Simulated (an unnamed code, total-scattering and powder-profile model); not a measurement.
# The PDF of CaAl2Pb2

Space group I4/mmm (no. 139), a = 4.2076 Å, c = 15.4575 Å.

```csv
site,atom,x,y,z
4e,Pb,1/2,1/2,0.1159
2a,Ca,0,0,0
4d,Al,0,1/2,1/4
```

The structure is made up (other elements in a known structure type) and was relaxed with DFT (PBE) in that symmetry; it need not be stable.

Simulated PDF in the usual small-box form: Gaussian pair peaks weighted by bi bj/⟨b⟩² (atomic numbers for X-rays), the baseline −4πρ₀r, resolution damping and a Fourier cut at Qmax. Settings: neutron weights, Uiso Pb 0.008, Ca 0.0115, Al 0.0136 Å², Qmax 25 Å⁻¹, Qdamp 0.017 Å⁻¹, Qbroad 0.02 Å⁻¹, δ₂ 0 Å², r up to 10.0 Å.

Predict G(r) up to 10 Å.

| maximum (Å) | G (Å⁻²) | heaviest pairs near it |
| --- | --- | --- |
| 2.95 | 1.6 | Pb–Al 2.953 Å, 4 per Pb on average; Al–Al 2.975 Å, 4 per Al on average |
| 3.49 | 2.2 | Pb–Ca 3.473 Å, 4 per Pb on average; Pb–Pb 3.583 Å, 1 per Pb on average |
| 4.22 | 1.9 | Pb–Pb 4.208 Å, 4 per Pb on average |

Weights bi bj/⟨b⟩² an atom pair: Pb–Pb 2.39, Pb–Ca 1.20, Pb–Al 0.88, Ca–Ca 0.60, Ca–Al 0.44, Al–Al 0.32.

Maxima of clear prominence from the shortest distance on, r in Å (G in Å⁻²): 2.95 (1.6), 3.49 (2.2), 4.22 (1.9), 5.12 (2.9), 5.99 (2.1), 6.90 (2.0), 7.32 (0.5), 7.84 (1.4), 8.36 (3.0), 9.42 (1.4).

Partial contributions at the maxima (each with its share of the baseline):

| r (Å) | Pb-Pb | Pb-Ca | Pb-Al | Ca-Ca | Ca-Al | Al-Al |
| --- | --- | --- | --- | --- | --- | --- |
| 2.95 | -0.5 | -0.3 | 2.2 | 0.0 | -0.1 | 0.3 |
| 3.50 | 0.1 | 2.8 | -0.4 | 0.0 | -0.1 | -0.1 |
| 4.20 | 2.1 | -0.4 | -0.5 | 0.3 | 0.2 | 0.2 |
| 5.10 | 1.5 | -0.4 | 2.2 | -0.1 | -0.2 | -0.1 |
| 6.00 | 0.8 | -0.1 | 0.4 | 0.1 | 0.8 | 0.1 |
| 6.90 | 0.4 | 2.6 | -0.6 | -0.1 | -0.2 | 0.0 |
| 7.30 | -1.2 | 0.9 | 1.0 | -0.1 | 0.2 | -0.2 |
| 7.85 | 1.6 | -0.7 | 0.9 | -0.1 | -0.2 | -0.1 |
| 8.35 | 2.3 | 0.4 | -0.4 | 0.3 | 0.2 | 0.2 |
| 9.40 | 1.0 | -0.5 | 0.2 | 0.2 | 0.3 | 0.1 |

Measured cost: 32 s on 4 threads of Arm Neoverse V2, shared host (unnamed code, cell relaxation, PBE, CaAl2Pb2, 5 atoms, k-mesh 8×8×8, cutoff 420 eV).

[Logs are printed without paths, hosts, clocks, repeated set-up lines and the standing remarks that a program may print on its own settings, such as how far it seeks lower states.]

[A formula made up here can match a known compound.]
